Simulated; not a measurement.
Records of electronic-structure calculations.

**KF(001) slab, 2 layers: from the cell to its phonons**

The cell holds 4 atoms: 2 F and 2 K. Its edges and angles: a = 3.582 Å, b = 3.582 Å, c = 29.150 Å, α = 90.0°, β = 90.0°, γ = 90.0°. Vacuum lies along c.

```xyz
4
Lattice="2.5330 2.5330 0.0000 -2.5330 2.5330 0.0000 0.0000 0.0000 29.1500" Properties=species:S:1:pos:R:3
F     0.0000    2.5330    6.5962
F     0.0000    0.0000    9.0788
K     0.0000    0.0000    6.5358
K     0.0000    2.5330    9.1392
```

```
method                                                  : DFT LDA, scalar-relativistic, plane waves, PAW; PAW set soft_1
program                                                 : unnamed code
settings of one run                                     : cutoff 420 eV, 8×8×1 k-mesh, 4×4×1 q-mesh, fixed occupations, PAW set soft 1
cost                                                    : 4 runs, 90 s in all on 8 threads of AMD EPYC 9B45 (Zen 5), shared host (the runs of this entry)
notes                                                   : Values taken over the cell’s volume include its vacuum. The program’s warnings: phonon interpolation lacks dipole term, symmetry narrowed by fft grid and vibrations at or below zero. In a sheet or slab the interpolated bending branch near Γ is rough, since the rotational sum rule isn’t imposed. The interpolation holds no dipole term, so the longitudinal optical branches lack the steep rise from Γ that a polar sheet shows. The PAW files were made for PBE and serve the other functionals too. The starting cell was built on a prototype and not taken from a measurement. These are harmonic frequencies at zero temperature: anharmonic shifts, linewidths and thermal expansion are left out.
space group (within 0.01 Å)                             : P4/nmm
area per atom                                           : 3.21 Å²
gap on the k-mesh                                       : 5.48 eV
highest optical mode at the zone centre (no LO-TO term) : 284 cm⁻¹
lowest optical zone-centre mode                         : 69.3 cm⁻¹
largest Born charge (third of the trace)                : -0.970 e
lowest mode on the q mesh (acoustic modes at Γ apart)   : 36.2 cm⁻¹
highest frequency on the path or at a solved wavevector : 325 cm⁻¹
imaginary modes on the 4×4×1 q mesh                     : none
```

No mode is imaginary at the 6 irreducible wavevectors solved, but between them the interpolated path dips to 5.6i cm⁻¹, so stability is not settled. Without the field, the optical modes at Γ span 69 to 284 cm⁻¹.

[Logs are printed without paths, hosts, clocks, repeated set-up lines and the standing remarks that a program may print on its own settings, such as how far it seeks lower states.]

[Hosts, paths, dates, database ids (printed as entryN), source tags and the programs' standing remarks are cut or masked in the printed files.]
